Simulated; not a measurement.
# 1 ML Fe on Ir(001), 1 substrate layers: which magnetic order is lowest

Aim: find out whether 1 ML Fe on Ir(001), 1 substrate layers carries moments, and which collinear order costs least.

Calculated with an electronic-structure code; PBE; plane-wave spin-polarised DFT, collinear, PAW, relaxation of atoms; PAW set soft_1.

## (1) The starting structure

The cell holds 2 atoms: 1 Ir and 1 Fe. Cell: a = 2.709 Å, b = 2.709 Å, c = 15.779 Å, α = 90.0°, β = 90.0°, γ = 90.0°. pseudomorphic film on a typed substrate lattice, hard-sphere layer spacings, unrelaxed, 14 A of vacuum. Vacuum lies along c.

## (2) A first, coarse relaxation

The atoms that the input leaves free are moved downhill until their forces fall under the threshold; the cell stays fixed.

File input.yaml:

```yaml
crystal:
  lattice:
    - [2.709068, 0.0, 0.0]
    - [0.0, 2.709068, 0.0]
    - [0.0, 0.0, 15.7794]
  atoms:
    - { symbol: Ir, position: [0.0, 0.0, 0.443616] }
    - { symbol: Fe, position: [0.5, 0.5, 0.556384], spin: 2.8 }
magnetization:
  spin_polarized: true
kpoints:
  mp_grid: { grid: [12, 12, 1] }
hamiltonian:
  xc: pbe
  pseudopotentials: { kind: paw, paw: { folder: soft_1 } }
scf:
  occupations: { method: fermi_dirac, width: 0.05 }
  lower_state_search: "off"
relax:
  adjacent_minimum: "off"
  f_tol: 0.05
  max_steps: 40
```

Started as:

```console
dft run input.yaml --threads 4 --pin off --max-ram 8192MiB --backend cpu --events-out ev --progress --plain --runs-dir out
```

Numbers of over 12 decimals in the logs are rounded to 6 here.

The log of the run:

```text
Engine: dft, aarch64-unknown-linux-gnu
Pseudopotentials: kind: paw
Pseudopotential: Ir, paw, valence charge 17, recommended cutoff 420 eV (normal), soft_1/Ir.paw
Pseudopotential: Fe, paw, valence charge 16, recommended cutoff 420 eV (normal), soft_1/Fe.paw
Functional definition: PBE
  parameter kappa = 0.804
  parameter beta = 0.066725
  exchange = pbe_x(kappa = kappa, mu = beta*pi^2/3)
  correlation = pbe_c(beta = beta)
Crystal: 2 atoms, lattice volume = 115.806 Å³
Basis set: ecut = 420 eV, 2289 PW (Γ), exchange–correlation on 40×40×216 points (8 copies of the dense FFT grid, shifted against one another)
Bands: 22, of which v1, the nominal top of the filled ones, is band 17 counted from 1 (16 counted from 0)
Symmetry: 8 space group operations
Space group: P4mm (ITA 99), of the structure as read, at distance tolerance 4.9e-5 Å
Magnetic group: BNS 99.163 (UNI 823), of the structure as read, at distance tolerance 4.9e-5 Å
k-points: 28 of 144
Non-local potential: Ir, projectors of the file, l = 0: 3, l = 1: 2, l = 2: 2, l = 3: 1
Non-local potential: Fe, projectors of the file, l = 0: 3, l = 1: 2, l = 2: 3, l = 3: 1
PAW form: soft (Blöchl's): semilocal exchange-correlation on the pseudo side does not see the compensation charge
PAW one-centre angular grid: Ir, 590 points (default); XC on 64 Gauss nodes
PAW one-centre angular grid: Fe, 590 points (default); XC on 64 Gauss nodes
Initial density: superposition of atomic densities (neutral atoms: chi_scale 0, normalization atom)
Starting moments: Σ|m| = 2.8 μB on 1 of 2 sites
Initial wavefunctions: pseudopotential atomic-orbital guess
Functional: x = pbe(κ = 0.804, μ = 0.219515), c = pbe(β = 0.066725)
SCF iter   1: F=—  HF=-16415.740991 eV  |F-HF|=—  |Δ(HF+E_count)|=         —  Δρ=3.69e-2 (↑1.91e-2 ↓3.69e-2)  dr2=8.71e0  dr2_m=1.28e-1  M=2.645 μB ∫|m|=2.695 μB  β_m=0.30  ethr=3.10e-3  ⟨swp⟩=8.3  Hψ=6885  notcnv=0
preconditioner: auto → LDOS  [metal: Δε(μ)=0.006 eV  Ē_g=6.113 eV  σ=0.050 eV  W_gap=0.03  n_scr=10 (ndim 8)  ℏωp=14.2 eV  f_vac=0.636  D(μ)=3.99/eV (n_scr^D=32)]
spin=Collinear: LDOS preconditioning applied to the charge; magnetization (m = ρ↑ − ρ↓) channel mixes plain (no charge-response kernel on spin).
SCF iter   2: F=—  HF=-16415.044122 eV  |F-HF|=—  |Δ(HF+E_count)|=   6.97e-1  Δρ=1.61e-2 (↑1.44e-2 ↓1.61e-2)  dr2=2.20e0  dr2_m=4.26e-2  M=2.794 μB ∫|m|=2.873 μB  β_m=1.00  ethr=3.10e-3  ⟨swp⟩=2.4  Hψ=2431  notcnv=0  defer=5
SCF iter   3: F=—  HF=-16414.908616 eV  |F-HF|=—  |Δ(HF+E_count)|=   1.36e-1  Δρ=1.00e-2 (↑1.00e-2 ↓9.76e-3)  dr2=5.95e-2  dr2_m=8.82e-2  M=2.966 μB ∫|m|=3.118 μB  β_m=1.00  ethr=3.10e-3  ⟨swp⟩=2.6  Hψ=1953  notcnv=0  defer=5
SCF iter   4: F=—  HF=-16414.913942 eV  |F-HF|=—  |Δ(HF+E_count)|=   5.33e-3  Δρ=4.07e-3 (↑3.08e-3 ↓4.07e-3)  dr2=3.24e-2  dr2_m=1.08e-2  M=3.052 μB ∫|m|=3.219 μB  β_m=1.00  ethr=1.80e-4  ⟨swp⟩=3.2  Hψ=2520  notcnv=0  defer=6
SCF iter   5: F=—  HF=-16414.932281 eV  |F-HF|=—  |Δ(HF+E_count)|=   1.83e-2  Δρ=3.50e-3 (↑1.81e-3 ↓3.50e-3)  dr2=5.63e-2  dr2_m=3.49e-3  M=3.110 μB ∫|m|=3.277 μB  β_m=0.30  ethr=9.83e-5  ⟨swp⟩=1.6  Hψ=1370  notcnv=0  defer=7
Mixer restart at iter 5: flushing history
spin-set hold released at iteration 5 (site moments contracting): the magnetisation degrees of freedom join the quasi-Newton model from the next iteration; the mixer history was flushed
SCF iter   6: F=—  HF=-16414.956546 eV  |F-HF|=—  |Δ(HF+E_count)|=   2.43e-2  Δρ=3.82e-3 (↑1.73e-3 ↓3.82e-3)  dr2=6.14e-2  dr2_m=4.74e-3  M=3.135 μB ∫|m|=3.302 μB  β_m=0.62  ethr=9.83e-5  ⟨swp⟩=2.1  Hψ=1373  notcnv=0  defer=7
SCF iter   7: F=—  HF=-16414.981353 eV  |F-HF|=—  |Δ(HF+E_count)|=   2.48e-2  Δρ=2.82e-3 (↑1.12e-3 ↓2.82e-3)  dr2=4.43e-2  dr2_m=1.56e-3  M=3.208 μB ∫|m|=3.373 μB  β_m=0.82  ethr=9.83e-5  ⟨swp⟩=2.4  Hψ=1869  notcnv=0  defer=8
SCF iter   8: F=—  HF=-16414.981103 eV  |F-HF|=—  |Δ(HF+E_count)|=   2.50e-4  Δρ=7.67e-4 (↑6.27e-4 ↓7.67e-4)  dr2=4.27e-3  dr2_m=1.78e-4  M=3.180 μB ∫|m|=3.354 μB  β_m=0.72  ethr=9.83e-5  ⟨swp⟩=2.6  Hψ=1600  notcnv=0  defer=8
SCF iter   9: F=—  HF=-16414.980822 eV  |F-HF|=—  |Δ(HF+E_count)|=   2.81e-4  Δρ=7.50e-4 (↑7.50e-4 ↓3.06e-4)  dr2=4.82e-4  dr2_m=2.41e-4  M=3.164 μB ∫|m|=3.342 μB  β_m=0.71  ethr=1.29e-5  ⟨swp⟩=2.4  Hψ=2113  notcnv=0  defer=8
SCF iter  10: F=—  HF=-16414.980878 eV  |F-HF|=—  |Δ(HF+E_count)|=   5.63e-5  Δρ=5.61e-4 (↑2.59e-4 ↓5.61e-4)  dr2=5.84e-4  dr2_m=1.44e-4  M=3.148 μB ∫|m|=3.330 μB  β_m=0.84  ethr=1.46e-6  ⟨swp⟩=2.2  Hψ=1941  notcnv=0  defer=8
SCF iter  11: F=—  HF=-16414.980901 eV  |F-HF|=—  |Δ(HF+E_count)|=   2.25e-5  Δρ=2.06e-4 (↑2.06e-4 ↓1.19e-4)  dr2=5.00e-5  dr2_m=2.15e-5  M=3.145 μB ∫|m|=3.328 μB  β_m=0.82  ethr=1.89e-7  ⟨swp⟩=3.7  Hψ=4776  notcnv=0
SCF iter  12: F=-16414.980911 eV  HF=-16414.980912 eV  |F-HF|=1.45e-7  |Δ(HF+E_count)|=   1.07e-5  Δρ=7.10e-5 (↑7.10e-5 ↓6.14e-5)  dr2=4.48e-6  dr2_m=4.23e-6  M=3.139 μB ∫|m|=3.324 μB  ethr=1.52e-7  ⟨swp⟩=4.0  Hψ=3726  notcnv=0
SCF 1 converged in 12 iterations: F = -16414.980911 eV  dr2 = 4.48e-6
[...]
relax step   1: F+E_penalty+E_count = -16414.98091149 eV  Δ(F+E_penalty+E_count) = +0.000e0 eV  max|allowed force component| = 7.596e-1 eV/Å  Δτ_max = 0.0000 Å  (12 SCF iters, dr2 threshold 6.25e-5 eV, accepted)
[...]
relax step   2: F+E_penalty+E_count = -16415.04024731 eV  Δ(F+E_penalty+E_count) = -5.934e-2 eV  max|allowed force component| = 3.448e-1 eV/Å  Δτ_max = 0.0537 Å  (9 SCF iters, dr2 threshold 3.61e-5 eV, accepted)
[...]
relax step   4: F+E_penalty+E_count = -16415.05807472 eV  Δ(F+E_penalty+E_count) = -1.604e-3 eV  max|allowed force component| = 1.645e-2 eV/Å  Δτ_max = 0.0134 Å  (10 SCF iters, accepted)
SCF converged after 10 iterations
Magnetization: 2.8890 μB (17.9445 up, 15.0555 down)
Absolute magnetization: 3.0309 μB (∫|ρ↑−ρ↓|, with the PAW one-centre terms)
Spin contamination: 0.1633 ħ² per cell (⟨S²⟩ above its minimum at these occupations)
Per-site moments (μB) at R_I (Å): [(0.224896, 1.021194), (2.423406, 1.021194)]
Free energy (F): -16415.058075 eV
Harris-Foulkes:  -16415.058075 eV  (|F-HF|=7.25e-8)
Internal energy: -16415.018933 eV  (E = F + TS)
E sigma→0 (E₀):  -16415.038504 eV
Entropy (-TS):   -0.039141 eV (-19.571 meV/atom)
Fermi energy:    1.428418 eV
--- Per-component energies (eV) ---
  E_band       = -970.963299
  E_kinetic    = 867.067352
  E_local      = -26521.019868  (includes V_loc(G=0)·N_el)
  E_nonlocal   = 483.947483
  E_hartree    = 12601.227190
  E_xc         = -337.411928
  E_vxc        = -393.993280  (∫ρ·V_xc dr)
  E_paw        = -10649.297890  (= ΣΔE_a)
  E_vpaw       = -609.442666  (= ΣTr[D̂ρ^β])
  E_aug_tail   = -0.000596  (compensation charges beyond the density's cutoff)
  E_ewald      = 7140.469324
  E_smearing   = -0.039141  (= −TS)
  E_closure    = 0.000000  (closes the sum)
  Σ components = -16415.058075   (vs F -16415.058075, Δ=0.00e0)
--- Forces (eV/Å), atoms counted from 1 ---
  atom   1  Ir     0.00000000     0.00000000     0.01636499
  atom   2  Fe    -0.00000000     0.00000000    -0.01654001
  max |Σ_I F_I| component: 1.75e-4 eV/Å
--- Relaxed structure (4 steps of the walk, 4 accepted, 0 SCFs on fresh bases) ---
  F+E_penalty+E_count = -16415.05807472 eV   max|allowed force component| = 1.645e-2 eV/Å
  atoms:
    - { symbol: Ir, position: [0, 0.0, 0.450309] }
    - { symbol: Fe, position: [0.5, 0.5, 0.549691] }
```

Run time: 15 s. Hardware: 4 threads of Arm Neoverse V1, shared host; peak memory 0.5 GiB.

Step by step:

```tsv
step	energy less that of the first step (eV)	largest force component (eV/Å)
1	0.0000	0.7596
2	-0.0593	0.3448
3	-0.0756	0.0975
4	-0.0772	0.0165
```

Forces are held to the 8 operations that the run works with; a distortion that breaks them can't arise in this run.

The atoms that moved most (Å):

```tsv
atom	dx	dy	dz	length
Ir1	0.000	0.000	0.106	0.106
Fe2	0.000	0.000	-0.106	0.106
```

Final coordinates:

```cif
data_structure
_symmetry_space_group_name_H-M 'P 1'
_symmetry_Int_Tables_number 1
_cell_length_a 2.7091
_cell_length_b 2.7091
_cell_length_c 15.7794
_cell_angle_alpha 90.000
_cell_angle_beta 90.000
_cell_angle_gamma 90.000
_cell_volume 115.81
loop_
_atom_site_label
_atom_site_type_symbol
_atom_site_fract_x
_atom_site_fract_y
_atom_site_fract_z
_atom_site_occupancy
Ir1 Ir 0.00000 0.00000 0.45031 1
Fe2 Fe 0.50000 0.50000 0.54969 1
```

The relaxation ends 39 meV an atom lower, with a largest force component of 0.016 eV/Å.

## (3) Relaxing the structure

The relaxation goes on from the geometry reached so far.

input.yaml, the sections that differ from step 2:

```yaml
crystal:
  lattice:
    - [2.709068, 0.0, 0.0]
    - [0.0, 2.709068, 0.0]
    - [0.0, 0.0, 15.7794]
  atoms:
    - { symbol: Ir, position: [0.0, 0.0, 0.45030934] }
    - { symbol: Fe, position: [0.5, 0.5, 0.54969066], spin: 2.8 }
kpoints:
  mp_grid: { grid: [16, 16, 1] }
relax:
  adjacent_minimum: "off"
  f_tol: 0.01
  max_steps: 60
# magnetization, hamiltonian, scf: as in step 2
```

The log of the run:

```text
[...]
Crystal: 2 atoms, lattice volume = 115.806 Å³
Basis set: ecut = 420 eV, 2289 PW (Γ), exchange–correlation on 40×40×216 points (8 copies of the dense FFT grid, shifted against one another)
Bands: 22, of which v1, the nominal top of the filled ones, is band 17 counted from 1 (16 counted from 0)
Symmetry: 8 space group operations
[...]
k-points: 45 of 256
[...]
Starting moments: Σ|m| = 2.8 μB on 1 of 2 sites
[...]
SCF iter   1: F=—  HF=-16416.165733 eV  |F-HF|=—  |Δ(HF+E_count)|=         —  Δρ=4.19e-2 (↑1.71e-2 ↓4.19e-2)  dr2=9.64e0  dr2_m=2.37e-1  M=2.724 μB ∫|m|=2.757 μB  β_m=0.30  ethr=3.10e-3  ⟨swp⟩=8.4  Hψ=11389  notcnv=0
[...]
SCF iter  13: F=-16415.075545 eV  HF=-16415.075546 eV  |F-HF|=9.70e-7  |Δ(HF+E_count)|=   1.33e-6  Δρ=2.45e-5 (↑2.21e-5 ↓2.45e-5)  dr2=1.79e-6  dr2_m=2.94e-7  M=3.074 μB ∫|m|=3.202 μB  ethr=7.58e-9  ⟨swp⟩=3.8  Hψ=8240  notcnv=0
SCF 1 converged in 13 iterations: F = -16415.075545 eV  dr2 = 1.79e-6
[...]
relax step   1: F+E_penalty+E_count = -16415.07554518 eV  Δ(F+E_penalty+E_count) = +0.000e0 eV  max|allowed force component| = 6.000e-2 eV/Å  Δτ_max = 0.0000 Å  (13 SCF iters, dr2 threshold 2.50e-6 eV, accepted)
[...]
relax step   2: F+E_penalty+E_count = -16415.07577861 eV  Δ(F+E_penalty+E_count) = -2.334e-4 eV  max|allowed force component| = 3.568e-2 eV/Å  Δτ_max = 0.0025 Å  (7 SCF iters, dr2 threshold 2.25e-7 eV, accepted)
[...]
relax step   3: F+E_penalty+E_count = -16415.07591789 eV  Δ(F+E_penalty+E_count) = -1.393e-4 eV  max|allowed force component| = 2.807e-3 eV/Å  Δτ_max = 0.0036 Å  (7 SCF iters, accepted)
SCF converged after 7 iterations
Magnetization: 3.0984 μB (18.0492 up, 14.9508 down)
Absolute magnetization: 3.2284 μB (∫|ρ↑−ρ↓|, with the PAW one-centre terms)
[...]
Per-site moments (μB) at R_I (Å): [(0.270073, 1.024400), (2.569453, 1.024400)]
Free energy (F): -16415.075918 eV
[...]
Internal energy: -16415.045868 eV  (E = F + TS)
E sigma→0 (E₀):  -16415.060893 eV
Entropy (-TS):   -0.030050 eV (-15.025 meV/atom)
Fermi energy:    1.419215 eV
[...]
--- Forces (eV/Å), atoms counted from 1 ---
  atom   1  Ir    -0.00000000     0.00000000    -0.00289211
  atom   2  Fe    -0.00000000     0.00000000     0.00272130
  max |Σ_I F_I| component: 1.71e-4 eV/Å
--- Relaxed structure (3 steps of the walk, 3 accepted, 0 SCFs on fresh bases) ---
  F+E_penalty+E_count = -16415.07591789 eV   max|allowed force component| = 2.807e-3 eV/Å
  atoms:
    - { symbol: Ir, position: [0, 0.0, 0.449922] }
    - { symbol: Fe, position: [0.5, 0.5, 0.550078] }
```

Wall time 16 s (4 threads); peak memory 0.56 GiB; 60 s of CPU time.

The steps of the relaxation:

```tsv
step	energy less that of the first step (eV)	largest force component (eV/Å)
1	0.0000	0.0600
2	-0.0002	0.0357
3	-0.0004	0.0028
```

Forces are held to the 8 operations that the run works with; a distortion that breaks them can't arise in this run.

The relaxed structure:

```
Ir Fe
1.0
     2.70907    0.00000    0.00000
     0.00000    2.70907    0.00000
     0.00000    0.00000   15.77940
Ir Fe
1 1
Direct
  0.00000 0.00000 0.44992
  0.50000 0.50000 0.55008
```

## (4) Start 1: ferro +

The density is converged from the given moments; the state reached depends on that start.

All moments start parallel, the simplest order.

input.yaml, the sections that differ from step 3:

```yaml
crystal:
  lattice:
    - [2.709068, 0.0, 0.0]
    - [0.0, 2.709068, 0.0]
    - [0.0, 0.0, 15.7794]
  atoms:
    - { symbol: Ir, position: [0.0, 0.0, 0.44992152] }
    - { symbol: Fe, position: [0.5, 0.5, 0.55007848], spin: 2.8 }
scf:
  occupations: { method: fermi_dirac, width: 0.05 }
checkpoint:
  write: ground.run
  compress: false
  write_wavefunctions: false
  write_every: 100000
# magnetization, kpoints, hamiltonian: as in step 3
# relax: removed
```

The log of the run:

```text
[...]
Crystal: 2 atoms, lattice volume = 115.806 Å³
Basis set: ecut = 420 eV, 2289 PW (Γ)
Bands: 22, of which v1, the nominal top of the filled ones, is band 17 counted from 1 (16 counted from 0)
Symmetry: 8 space group operations
[...]
k-points: 45 of 256
[...]
Starting moments: Σ|m| = 2.8 μB on 1 of 2 sites
[...]
SCF iter   1: F=—  HF=-16415.671809 eV  |F-HF|=—  |Δ(HF+E_count)|=         —  Δρ=4.20e-2 (↑2.74e-2 ↓4.20e-2)  dr2=6.29e0  dr2_m=9.88e-1  M=3.868 μB ∫|m|=3.890 μB  β_m=0.30  ethr=3.10e-3  ⟨swp⟩=8.4  Hψ=11383  notcnv=0
[...]
SCF iter  13: F=-16415.075912 eV  HF=-16415.075912 eV  |F-HF|=4.95e-10  |Δ(HF+E_count)|=   7.20e-9  Δρ=6.73e-7 (↑5.22e-7 ↓6.73e-7)  dr2=3.16e-9  dr2_m=1.43e-10  M=3.098 μB ∫|m|=3.227 μB  ethr=2.16e-10  ⟨swp⟩=1.1  Hψ=5489  notcnv=0
SCF 1 converged in 13 iterations: F = -16415.075912 eV  dr2 = 3.16e-9
[...]
SCF converged after 13 iterations
Magnetization: 3.0983 μB (18.0491 up, 14.9509 down)
Absolute magnetization: 3.2282 μB (∫|ρ↑−ρ↓|, with the PAW one-centre terms)
[...]
Per-site moments (μB) at R_I (Å): [(0.270112, 1.024400), (2.569278, 1.024400)]
Free energy (F): -16415.075912 eV
[...]
Internal energy: -16415.045862 eV  (E = F + TS)
E sigma→0 (E₀):  -16415.060887 eV
Entropy (-TS):   -0.030051 eV (-15.025 meV/atom)
Fermi energy:    1.419299 eV
[...]
```

Elapsed: 8 s, on 4 threads; peak memory 0.55 GiB.

Site moment by atom:

```tsv
atom	site moment (μB)
Ir1	0.27
Fe2	2.57
```

The run ends ferromagnetic, with moments up to 2.57 μB.

(Part 1 of 2 ends here.)

[Logs and program files are shortened in this print: banners, set-up blocks, solver, clock and traceback lines can be left out without a mark of their own.]

[Logs are printed without paths, hosts, clocks, repeated set-up lines and the standing remarks that a program may print on its own settings, such as how far it seeks lower states.]

[Hosts, paths, dates, database ids (printed as entryN), source tags and the programs' standing remarks are cut or masked in the printed files.]

[Where a cell is said to come from a database of computed structures, the database is the Materials Project.]
